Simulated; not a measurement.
```cif
data_rb
_symmetry_space_group_name_H-M 'P 1'
_symmetry_Int_Tables_number 1
_cell_length_a 12.0000
_cell_length_b 12.0000
_cell_length_c 4.5183
_cell_angle_alpha 90.000
_cell_angle_beta 90.000
_cell_angle_gamma 90.000
_cell_volume 650.63
loop_
_atom_site_label
_atom_site_type_symbol
_atom_site_fract_x
_atom_site_fract_y
_atom_site_fract_z
_atom_site_occupancy
Rb1 Rb 0.50000 0.50000 0.00000 1
_calc_subject 'Stretching the linear Rb chain'
_calc_method 'DFT PBE, plane waves, PAW; relaxation of a chain's period (and 1 further level or step)'
_calc_program 'unnamed code'
_calc_settings_of_one_run 'cutoff 420 eV, 1×1×20 k-mesh, Fermi-Dirac occupations, smearing width 0.05 eV, collinear spin, starting moments 0.5 μB'
_calc_cost '11 runs, 9.8 min in all on 8 threads of Arm Neoverse V2, shared host (the runs of this entry)'
_calc_notes 'Values taken over the cell’s volume include its vacuum. The program’s warnings: seeded moment not kept. The lead’s cell of one atom keeps the chain straight and evenly spaced; a zigzag or dimerised form may lie lower.'
_calc_relaxed_cell_length '4.518 Å'
_calc_conductance_at_period_x_0p88 '1.000 G₀'
_calc_conductance_at_period_x_1p0 '1.000 G₀'
_calc_conductance_at_period_x_1p13 '1.000 G₀'
_calc_conductance_at_period_x_1p3 '1.000 G₀'
_calc_absolute_moment_at_period_x_0p88 '0 μB'
_calc_absolute_moment_at_period_x_1p0 '0 μB'
_calc_absolute_moment_at_period_x_1p3 '0 μB'
```

[Logs are printed without paths, hosts, clocks, repeated set-up lines and the standing remarks that a program may print on its own settings, such as how far it seeks lower states.]

[Hosts, paths, dates, database ids (printed as entryN), source tags and the programs' standing remarks are cut or masked in the printed files.]
